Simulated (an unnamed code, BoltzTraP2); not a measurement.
## Band extrema and thermoelectric coefficients of ZnBr2 (invented, rutile type)

How do electrons and holes move in ZnBr2 (invented, rutile type)? Find the band edges, their curvature and the transport coefficients against doping.

Calculated with the unnamed code; DFT PBEsol, scalar-relativistic, plane waves, PAW.

### Step 1. The starting structure

It takes space group P4_2/mnm (No. 136, tetragonal). The conventional cell has a = 6.264 Å, b = 6.264 Å, c = 4.072 Å, α = 90.00°, β = 90.00°, γ = 90.00°. Nearest to Zn lie 6 Br at 2.67 to 2.70 Å. Nearest to Br lie 3 Zn at 2.67 to 2.70 Å. Farther neighbours and most contacts between anions are not listed.

Structure file:

```cif
data_structure
_symmetry_space_group_name_H-M 'P 1'
_symmetry_Int_Tables_number 1
_cell_length_a 6.2640
_cell_length_b 6.2640
_cell_length_c 4.0716
_cell_angle_alpha 90.000
_cell_angle_beta 90.000
_cell_angle_gamma 90.000
_cell_volume 159.76
loop_
_atom_site_label
_atom_site_type_symbol
_atom_site_fract_x
_atom_site_fract_y
_atom_site_fract_z
_atom_site_occupancy
Zn1 Zn 0.00000 0.00000 0.00000 1
Zn2 Zn 0.50000 0.50000 0.50000 1
Br3 Br 0.30500 0.30500 0.00000 1
Br4 Br 0.69500 0.69500 0.00000 1
Br5 Br 0.80500 0.19500 0.50000 1
Br6 Br 0.19500 0.80500 0.50000 1
```

### Step 2. A first look on a coarse mesh

A cheap first run: it tells metal from semiconductor and sets the mesh and the occupations of what follows.

File input.yaml:

```yaml
crystal:
  lattice:
    - [6.264, 0.0, 0.0]
    - [0.0, 6.264, 0.0]
    - [0.0, 0.0, 4.0716]
  atoms:
    - { symbol: Zn, position: [0.0, 0.0, 0.0] }
    - { symbol: Zn, position: [0.5, 0.5, 0.5] }
    - { symbol: Br, position: [0.305, 0.305, 0.0] }
    - { symbol: Br, position: [0.695, 0.695, 0.0] }
    - { symbol: Br, position: [0.805, 0.195, 0.5] }
    - { symbol: Br, position: [0.195, 0.805, 0.5] }
kpoints:
  mp_grid: { grid: [4, 4, 4] }
hamiltonian:
  xc: pbesol
scf:
  occupations: { method: gaussian, width: 0.1 }
output:
  forces: true
  stress: true
  eigenvalues: true
```

On the command line:

```bash
$ dft run input.yaml --threads 4 --pin off --max-ram 9216MiB --backend cpu --events-out ev --progress --plain --runs-dir out
```

Numbers of over 12 decimals in the logs are rounded to 6 here.

The log of the run:

```text
Engine: dft, x86_64-unknown-linux-gnu
Pseudopotentials: kind: paw
Pseudopotential: Zn, paw, valence charge 12, recommended cutoff 420 eV (normal), Zn.paw
Pseudopotential: Br, paw, valence charge 7, recommended cutoff 420 eV (normal), Br.paw
Functional definition: PBEsol
  exchange = pbesol_x
  correlation = pbesol_c
Crystal: 6 atoms, lattice volume = 159.760 Å³
Basis set: ecut = 420 eV, 3121 PW (Γ), exchange–correlation on 90×90×60 points (8 copies of the dense FFT grid, shifted against one another)
Bands: 32, of which v1, the nominal top of the filled ones, is band 26 counted from 1 (25 counted from 0)
Symmetry: 16 space group operations
Space group: P42/mnm (ITA 136), of the structure as read, at distance tolerance 5.4e-5 Å
k-points: 18 of 64
Non-local potential: Zn, projectors of the file, l = 0: 2, l = 1: 2, l = 2: 3, l = 3: 1
Non-local potential: Br, projectors of the file, l = 0: 2, l = 1: 2, l = 2: 2
PAW form: soft (Blöchl's): semilocal exchange-correlation on the pseudo side does not see the compensation charge
PAW frozen core: Zn, regenerated for the run's functional, and the local potential with it (the file was generated under x = pbe(κ = 0.804, μ = 0.219515), c = pbe(β = 0.066725))
PAW frozen core: Br, regenerated for the run's functional, and the local potential with it (the file was generated under x = pbe(κ = 0.804, μ = 0.219515), c = pbe(β = 0.066725))
PAW one-centre angular grid: Zn, 590 points (default); XC on 64 Gauss nodes
PAW one-centre angular grid: Br, 110 points (default); XC on 64 Gauss nodes
Initial density: superposition of atomic densities (neutral atoms: chi_scale 0, normalization atom), corrected by the library's trained network
Initial wavefunctions: pseudopotential atomic-orbital guess
Functional: x = pbesol(κ = 0.804, μ = 0.123457), c = pbesol(β = 0.046)
SCF iter   1: F=—  HF=-17511.880982 eV  |F-HF|=—  |Δ(HF+E_count)|=         —  Δρ=2.81e-3  dr2=1.43e-2  ethr=1.77e-3  ⟨swp⟩=8.7  Hψ=2916  notcnv=0
preconditioner: auto → Resta (q_TF=auto, 2.263 Å⁻¹)  ε∞=4.8  [insulator: Δε(μ)=0.716 eV  Ē_g=10.800 eV  σ=0.100 eV  W_gap=1.00  n_scr=38 (ndim 8)  ℏωp=21.2 eV  f_vac=0.039  D(μ)=0.00/eV (n_scr^D=0)  ε∞_Penn≈4.8]
SCF iter   2: F=—  HF=-17511.878724 eV  |F-HF|=—  |Δ(HF+E_count)|=   2.26e-3  Δρ=1.23e-3  dr2=3.81e-3  ethr=2.75e-5  ⟨swp⟩=2.2  Hψ=1160  notcnv=0
SCF iter   3: F=—  HF=-17511.878438 eV  |F-HF|=—  |Δ(HF+E_count)|=   2.86e-4  Δρ=9.37e-4  dr2=7.43e-4  ethr=7.33e-6  ⟨swp⟩=2.2  Hψ=942  notcnv=0
automatic band count: iteration 3 solves 31 bands in place of 32: the levels show a gap, and the empty bands left out lie too high to hold charge; the band table lists the bands solved (type scf.n_extra_bands for more)
SCF iter   4: F=—  HF=-17511.878070 eV  |F-HF|=—  |Δ(HF+E_count)|=   3.68e-4  Δρ=2.00e-4  dr2=4.43e-5  ethr=1.43e-6  ⟨swp⟩=2.5  Hψ=936  notcnv=0
SCF iter   5: F=—  HF=-17511.878077 eV  |F-HF|=—  |Δ(HF+E_count)|=   7.57e-6  Δρ=4.75e-5  dr2=5.68e-6  ethr=8.51e-8  ⟨swp⟩=2.1  Hψ=997  notcnv=0
SCF iter   6: F=—  HF=-17511.878079 eV  |F-HF|=—  |Δ(HF+E_count)|=   1.92e-6  Δρ=1.42e-5  dr2=3.28e-7  ethr=1.09e-8  ⟨swp⟩=2.0  Hψ=770  notcnv=0
SCF iter   7: F=-17511.878080 eV  HF=-17511.878080 eV  |F-HF|=1.45e-8  |Δ(HF+E_count)|=   4.06e-7  Δρ=2.38e-6  dr2=1.25e-8  ethr=1.92e-10  ⟨swp⟩=8.9  Hψ=2886  notcnv=0
SCF 1 converged in 7 iterations: F = -17511.878080 eV  dr2 = 1.25e-8
  greatest PAW one-centre occupation: 0.989 electrons in one spin orbital (limit 2), on the Zn atom at site 1 (counted from 0), in its partial waves of l = 2
SCF converged after 7 iterations
Free energy (F): -17511.878080 eV
Harris-Foulkes:  -17511.878080 eV  (|F-HF|=1.45e-8)
Internal energy: -17511.878080 eV  (E = F + TS)
E sigma→0 (E₀):  -17511.878080 eV
Fermi energy:    3.643786 eV
--- Per-component energies (eV) ---
  E_band       = -105.711896
  E_kinetic    = 789.630899
  E_local      = -5150.053323  (includes V_loc(G=0)·N_el)
  E_nonlocal   = 1521.513562
  E_hartree    = 2050.798534
  E_xc         = -1311.248569
  E_vxc        = -512.571415  (∫ρ·V_xc dr)
  E_paw        = -12403.098918  (= ΣΔE_a)
  E_vpaw       = -855.827585  (= ΣTr[D̂ρ^β])
  E_aug_tail   = -0.000694  (compensation charges beyond the density's cutoff)
  E_ewald      = -3011.383362
  E_core_change = 1.963791  (= ΣΔE_core)
  E_smearing   = -0.000000  (= −TS)
  E_closure    = -0.000000  (closes the sum)
  Σ components = -17511.878080   (vs F -17511.878080, Δ=0.00e0)
--- Forces (eV/Å), atoms counted from 1 ---
  atom   1  Zn     0.00000000    -0.00000000     0.00000000
  atom   2  Zn     0.00000000     0.00000000     0.00000000
  atom   3  Br     0.09518240     0.09518240     0.00000000
  atom   4  Br    -0.09518240    -0.09518240     0.00000000
  atom   5  Br     0.09518240    -0.09518240     0.00000000
  atom   6  Br    -0.09518240     0.09518240     0.00000000
  max |Σ_I F_I| component: 0.00e0 eV/Å
--- Stress (GPa, compression-positive) ---
       -2.858041       0.000000       0.000000
        0.000000      -2.858041       0.000000
        0.000000       0.000000      -5.607023
  P = ⅓ Tr σ = -3.7744 GPa (-37.744 kbar)
--- Band table (eV; the first three rows and the last of 18) ---
  k-point 0: bands = [... 22 lower, 2.5045, 2.9335, 2.9335, 3.2562, 4.0314, 6.9792, 8.2285, 8.2285, ... 1 higher]
  k-point 1: bands = [... 22 lower, 1.5552, 2.7730, 2.7730, 2.8680, 5.5351, 7.6789, 9.1454, 9.9574, ... 1 higher]
  k-point 2: bands = [... 22 lower, 1.9700, 1.9700, 2.1983, 2.1983, 6.6212, 6.6212, 10.8996, 10.8996, ... 1 higher]
  k-point 17: bands = [... 22 lower, 2.5162, 2.5162, 2.5874, 2.5874, 5.8166, 5.8166, 9.8582, 9.8582, ... 1 higher]
```

The job ended after 1.2 s (4 threads of Intel Xeon Platinum 8488C (Sapphire Rapids), shared host; peak memory 0.54 GiB; 4.3 s of CPU time).

Reading the cycles: dr2 is the Hartree energy of the density residual (eV), the measure of convergence; HF is the Harris–Foulkes estimate of the energy, which meets the free energy F at convergence.

A gap read on the k-mesh alone can miss the band edges.

This step gave:

```yaml
free_energy: -17511.8781 eV
pressure: -3.774 GPa
energy_per_atom: -2918.6463 eV
volume_per_atom: 26.63 Å³
vbm_k: 0, 0, 0
cbm_k: 0, 0, 0
gap_on_the_ground_state_mesh: 0.7751 eV
direct_gap_on_the_ground_state_mesh: 0.7751 eV
```

Force by atom:

```csv
atom,x (eV/Å),y (eV/Å),z (eV/Å),size
Zn1,0.000,0.000,0.000,0.000
Zn2,0.000,0.000,0.000,0.000
Br3,0.095,0.095,0.000,0.135
Br4,-0.095,-0.095,0.000,0.135
Br5,0.095,-0.095,0.000,0.135
Br6,-0.095,0.095,0.000,0.135
```

The cell starts stretched (-3.8 GPa), and the mesh shows a gap of 0.78 eV.

### Step 3. Relaxing the structure

Band edges move by tens of meV for each per cent of volume, so cell and ions are relaxed before anything is read from the bands.

input.yaml, the sections that differ from step 2:

```yaml
kpoints:
  mp_grid: { grid: [6, 6, 8] }
scf:
  occupations: { method: gaussian, width: 0.02 }
relax:
  adjacent_minimum: "off"
  f_tol: 0.005
  max_steps: 80
  cell: { stress_tol: 0.05 }
# crystal, hamiltonian, output: as in step 2
```

The log of the run:

```text
[...]
Crystal: 6 atoms, lattice volume = 159.760 Å³
Basis set: ecut = 420 eV, 3121 PW (Γ), exchange–correlation on 90×90×60 points (8 copies of the dense FFT grid, shifted against one another)
Bands: 32, of which v1, the nominal top of the filled ones, is band 26 counted from 1 (25 counted from 0)
Symmetry: 16 space group operations
[...]
k-points: 50 of 288
[...]
SCF iter   1: F=—  HF=-17511.890448 eV  |F-HF|=—  |Δ(HF+E_count)|=         —  Δρ=2.86e-3  dr2=1.50e-2  ethr=1.77e-3  ⟨swp⟩=9.6  Hψ=8465  notcnv=0  defer=1
[...]
SCF iter   7: F=-17511.887398 eV  HF=-17511.887398 eV  |F-HF|=1.56e-8  |Δ(HF+E_count)|=   4.37e-7  Δρ=2.45e-6  dr2=1.34e-8  ethr=1.92e-10  ⟨swp⟩=10.1  Hψ=8039  notcnv=0
SCF 1 converged in 7 iterations: F = -17511.887398 eV  dr2 = 1.34e-8
[...]
relax step   1: F+E_penalty+E_count = -17511.88739792 eV  Δ(F+E_penalty+E_count) = +0.000e0 eV  max|allowed force component| = 9.548e-2 eV/Å  Δτ_max = 0.0000 Å  P = -3.789 GPa  Ω = 159.760 Å³  (7 SCF iters, dr2 threshold 1.00e-7 eV, accepted)
Crystal: 6 atoms, lattice volume = 145.870 Å³
Basis set: ecut = 420 eV, 2849 PW (Γ), exchange–correlation on 90×90×60 points (8 copies of the dense FFT grid, shifted against one another)
[...]
iter 1 solved again at ethr=7.02e-5 eV; its pass at ethr=3.10e-3 eV (dr2=3.65e-2 eV) is discarded
[...]
SCF iter   7: F=-17512.111227 eV  HF=-17512.111227 eV  |F-HF|=5.03e-8  |Δ(HF+E_count)|=   1.26e-6  Δρ=4.85e-6  dr2=4.23e-8  ethr=1.15e-9  ⟨swp⟩=9.7  Hψ=8285  notcnv=0
SCF 2 converged in 7 iterations: F = -17512.111227 eV  dr2 = 4.23e-8
[...]
relax step   2: F+E_penalty+E_count = -17512.11122667 eV  Δ(F+E_penalty+E_count) = -2.238e-1 eV  max|allowed force component| = 6.484e-2 eV/Å  Δτ_max = 0.0109 Å  P = -0.032 GPa  Ω = 145.870 Å³  energy of the carried Pulay correction = +3.370e-3 eV  (7 SCF iters, dr2 threshold 6.00e-7 eV, accepted)
Crystal: 6 atoms, lattice volume = 145.441 Å³
Basis set: ecut = 420 eV, 2841 PW (Γ), exchange–correlation on 90×90×60 points (8 copies of the dense FFT grid, shifted against one another)
[...]
SCF iter   6: F=-17512.132213 eV  HF=-17512.132213 eV  |F-HF|=2.97e-8  |Δ(HF+E_count)|=   3.26e-7  Δρ=4.84e-6  dr2=6.77e-8  ethr=1.15e-9  ⟨swp⟩=7.5  Hψ=8526  notcnv=0
SCF 3 converged in 6 iterations: F = -17512.132213 eV  dr2 = 6.77e-8
relax step   3: F+E_penalty+E_count = -17512.13221315 eV  Δ(F+E_penalty+E_count) = -2.099e-2 eV  max|allowed force component| = 9.756e-2 eV/Å  Δτ_max = 0.0004 Å  P = +0.316 GPa  Ω = 145.441 Å³  energy of the carried Pulay correction = +3.479e-3 eV  (6 SCF iters, dr2 threshold 6.00e-7 eV, accepted)
[...]
relax step   4: F+E_penalty+E_count = -17512.15539370 eV  Δ(F+E_penalty+E_count) = -2.318e-2 eV  max|allowed force component| = 9.820e-3 eV/Å  Δτ_max = 0.0375 Å  P = +0.870 GPa  Ω = 146.851 Å³  energy of the carried Pulay correction = +3.122e-3 eV  (7 SCF iters, dr2 threshold 6.00e-7 eV, accepted)
[...]
relax step   5: F+E_penalty+E_count = -17512.16368371 eV  Δ(F+E_penalty+E_count) = -8.290e-3 eV  max|allowed force component| = 1.870e-2 eV/Å  Δτ_max = 0.0099 Å  P = +0.161 GPa  Ω = 149.486 Å³  energy of the carried Pulay correction = +2.464e-3 eV  (5 SCF iters, dr2 threshold 6.00e-7 eV, accepted)
[...]
relax step   6: F+E_penalty+E_count = -17512.16452586 eV  Δ(F+E_penalty+E_count) = -8.422e-4 eV  max|allowed force component| = 6.220e-3 eV/Å  Δτ_max = 0.0128 Å  P = +0.043 GPa  Ω = 150.858 Å³  energy of the carried Pulay correction = +2.125e-3 eV  (5 SCF iters, dr2 threshold 9.62e-8 eV, accepted)
[...]
relax step   7: F+E_penalty+E_count = -17512.16454756 eV  Δ(F+E_penalty+E_count) = -2.169e-5 eV  max|allowed force component| = 2.109e-4 eV/Å  Δτ_max = 0.0013 Å  P = -0.001 GPa  Ω = 150.892 Å³  energy of the carried Pulay correction = +2.117e-3 eV  (5 SCF iters, dr2 threshold 7.36e-9 eV, accepted)
Basis set: ecut = 420 eV, 2969 PW (Γ), exchange–correlation on 90×90×50 points (8 copies of the dense FFT grid, shifted against one another)
[...]
SCF iter   7: F=-17512.162386 eV  HF=-17512.162386 eV  |F-HF|=4.00e-11  |Δ(HF+E_count)|=  8.29e-10  Δρ=1.09e-7  dr2=4.19e-11  ethr=1.00e-12  ⟨swp⟩=5.0  Hψ=6731  notcnv=0
SCF 8 converged in 7 iterations: F = -17512.162386 eV  dr2 = 4.19e-11
relax step   8: F+E_penalty+E_count = -17512.16238628 eV  Δ(F+E_penalty+E_count) = +2.161e-3 eV  max|allowed force component| = 1.411e-4 eV/Å  Δτ_max = 0.0000 Å  P = -0.001 GPa  Ω = 150.892 Å³  stress off target by 5.25e-3 GPa  SCF on the basis re-selected at this cell (its energy is not comparable with the rows above)  (7 SCF iters)
basis re-selected at this cell: Δ(F+E_penalty+E_count) = +2.161e-3 eV, ΔP = +0.001 GPa vs the last step (what re-selecting the basis moved, of the pressure what is left beyond the Pulay correction that the steps carried, after the strain that the cell walked since its last selection, with what the two solves' SCF thresholds leave and, on support functions, any second-order correction that the steps lacked; it is no measure of the basis error at this ecutwfc). The dense FFT grid was sized anew with the basis: this SCF ran on 45×45×25 points, the steps before it on 45×45×30, so part of this shift can come from that change (see relax.cell in the input reference). [rest of the remark cut]
SCF converged after 7 iterations
Free energy (F): -17512.162386 eV
[...]
Internal energy: -17512.162386 eV  (E = F + TS)
E sigma→0 (E₀):  -17512.162386 eV
Fermi energy:    4.709645 eV
[...]
--- Forces (eV/Å), atoms counted from 1 ---
  atom   1  Zn     0.00000000    -0.00000000     0.00000000
  atom   2  Zn     0.00000000     0.00000000     0.00000000
  atom   3  Br    -0.00014108    -0.00014108     0.00000000
  atom   4  Br     0.00014108     0.00014108     0.00000000
  atom   5  Br    -0.00014108     0.00014108     0.00000000
  atom   6  Br     0.00014108    -0.00014108     0.00000000
  max |Σ_I F_I| component: 1.39e-17 eV/Å
--- Stress (GPa, compression-positive) ---
        0.001487       0.000000       0.000000
        0.000000       0.001487       0.000000
        0.000000       0.000000      -0.005246
  P = ⅓ Tr σ = -0.0008 GPa (-0.008 kbar)
--- Band table (eV; the first three rows and the last of 50) ---
  k-point 0: bands = [... 22 lower, 3.4180, 3.4928, 3.4928, 3.8149, 5.6044, 8.3726, 9.3164, 9.3164, ... 2 higher]
  k-point 1: bands = [... 22 lower, 2.8382, 3.5283, 3.5283, 3.7334, 6.2232, 8.8767, 9.9333, 9.9438, ... 2 higher]
  k-point 2: bands = [... 22 lower, 1.8767, 3.4210, 3.4210, 3.4811, 6.7403, 9.0814, 10.0349, 10.8188, ... 2 higher]
  k-point 49: bands = [... 22 lower, 2.9611, 2.9611, 3.0012, 3.0012, 6.6883, 6.6883, 10.1398, 10.1398, ... 2 higher]
--- Relaxed structure (7 steps of the walk, 7 accepted, 1 SCFs on fresh bases) ---
  F+E_penalty+E_count = -17512.16238628 eV   max|allowed force component| = 1.411e-4 eV/Å   (the final SCF, on the basis selected at the relaxed cell)
  cell:  # Å, volume = 150.8919 Å³
    - [6.378131, 0, 0.0]
    - [0, 6.378131, 0.0]
    - [0.0, 0.0, 3.709189]
  atoms:
    - { symbol: Zn, position: [-1.5866091817449686e-19, -1.1538975867236164e-19, 0.0] }
    - { symbol: Zn, position: [0.5, 0.5, 0.5] }
    - { symbol: Br, position: [0.310358, 0.310358, 0.0] }
    - { symbol: Br, position: [0.689642, 0.689642, 0.0] }
    - { symbol: Br, position: [0.810358, 0.189642, 0.5] }
    - { symbol: Br, position: [0.189642, 0.810358, 0.5] }
```

Wall time 27 s (4 threads); peak memory 0.68 GiB.

The steps of the relaxation:

```csv
step,energy less that of the first step (eV),largest force component (eV/Å),pressure (GPa),volume (Å³)
1,0.0000,0.0955,-3.79,159.76
2,-0.2238,0.0648,-0.03,145.87
3,-0.2448,0.0976,0.32,145.44
4,-0.2680,0.0098,0.87,146.85
5,-0.2763,0.0187,0.16,149.49
6,-0.2771,0.0062,0.04,150.86
7,-0.2772,0.0002,0.00,150.89
8*,-0.2750,0.0001,0.00,150.89
```

Relaxation steps marked * repeat the geometry before them on a plane-wave basis chosen anew for their cell, so energy and pressure can jump there.

The run keeps the 16 symmetry operations that it works with, so distortions that break them were not tested.

```csv
"conventional cell, symmetrised",before,after,change
a (Å),6.264,6.378,+1.8 %
b (Å),6.264,6.378,+1.8 %
c (Å),4.072,3.709,-8.9 %
volume (Å³/atom),26.63,25.15,-5.6 %
```

The atoms that moved most (Å, as changes of fractional coordinates times the final cell):

```csv
atom,dx,dy,dz,length
Br6,-0.034,0.034,0.000,0.048
Br5,0.034,-0.034,0.000,0.048
Br3,0.034,0.034,0.000,0.048
Br4,-0.034,-0.034,0.000,0.048
```

The relaxed structure:

```xyz
6
Lattice="6.3781 0.0000 0.0000 0.0000 6.3781 0.0000 0.0000 0.0000 3.7092" Properties=species:S:1:pos:R:3 pbc="T T T"
Zn    0.0000    0.0000    0.0000
Zn    3.1891    3.1891    1.8546
Br    1.9795    1.9795    0.0000
Br    4.3986    4.3986    0.0000
Br    5.1686    1.2096    1.8546
Br    1.2096    5.1686    1.8546
```

Numbers from this step:

```
free energy                         : -17512.1624 eV
pressure                            : -7.57e-4 GPa
energy per atom                     : -2918.6937 eV
volume per atom                     : 25.15 Å³
gap on the ground-state mesh        : 1.790 eV
direct gap on the ground-state mesh : 1.790 eV
```

The relaxation ends with a largest force component of 1.4e-4 eV/Å and a pressure of 0.00 GPa.

### Step 4. Tight relaxation

The runs that follow take small differences, which need a base closer to rest than an ordinary relaxation gives.

File input.yaml:

```yaml
crystal:
  lattice:
    - [6.37813129, 0.0, 0.0]
    - [0.0, 6.37813129, 0.0]
    - [0.0, 0.0, 3.7091886573]
  atoms:
    - { symbol: Zn, position: [0.0, 0.0, 0.0] }
    - { symbol: Zn, position: [0.5, 0.5, 0.5] }
    - { symbol: Br, position: [0.3103578408, 0.3103578408, 0.0] }
    - { symbol: Br, position: [0.6896421592, 0.6896421592, 0.0] }
    - { symbol: Br, position: [0.8103578408, 0.1896421592, 0.5] }
    - { symbol: Br, position: [0.1896421592, 0.8103578408, 0.5] }
kpoints:
  mp_grid: { grid: [6, 6, 8] }
hamiltonian:
  xc: pbesol
scf:
  occupations: { method: fixed }
output:
  forces: true
  stress: true
  eigenvalues: true
relax:
  adjacent_minimum: "off"
  f_tol: 0.001
  max_steps: 60
  cell: { stress_tol: 0.01 }
```

The log of the run:

```text
[...]
Crystal: 6 atoms, lattice volume = 150.892 Å³
Basis set: ecut = 420 eV, 2969 PW (Γ), exchange–correlation on 90×90×50 points (8 copies of the dense FFT grid, shifted against one another)
Bands: 32, of which v1, the nominal top of the filled ones, is band 26 counted from 1 (25 counted from 0)
Symmetry: 16 space group operations
[...]
k-points: 50 of 288
[...]
cell:  # Å, volume = 150.8919 Å³
    - [6.37813129, 0.0, 0.0]
    - [0.0, 6.37813129, 0.0]
    - [0.0, 0.0, 3.7091886573]
  atoms:
    - { symbol: Zn, position: [0.0, 0.0, 0.0] }
    - { symbol: Zn, position: [0.500000, 0.500000, 0.500000] }
    - { symbol: Br, position: [0.310358, 0.310358, 0.0] }
    - { symbol: Br, position: [0.689642, 0.689642, 0.0] }
    - { symbol: Br, position: [0.810358, 0.189642, 0.500000] }
    - { symbol: Br, position: [0.189642, 0.810358, 0.500000] }
[key lines of the parts left out:]
SCF converged after 7 iterations
Free energy (F): -17512.162386 eV
Fermi energy:    3.814874 eV
P = ⅓ Tr σ = -0.0008 GPa (-0.008 kbar)
```

Wall time 6.6 s (4 threads); peak memory 0.61 GiB; 25 s of CPU time.

Little changed from the start: no atom moved by 0.005 Å and no cell edge by 0.1 %.

Numbers from this step:

| Property | Result |
| --- | --- |
| pressure | -7.58e-4 GPa |

(Part 1 of 3 ends here.)

[Launcher and loader lines and one remark on files are left out of these logs.]

[Logs are printed without paths, hosts, clocks, repeated set-up lines and the standing remarks that a program may print on its own settings, such as how far it seeks lower states.]

[Hosts, paths, dates, database ids (printed as entryN), source tags and the programs' standing remarks are cut or masked in the printed files.]
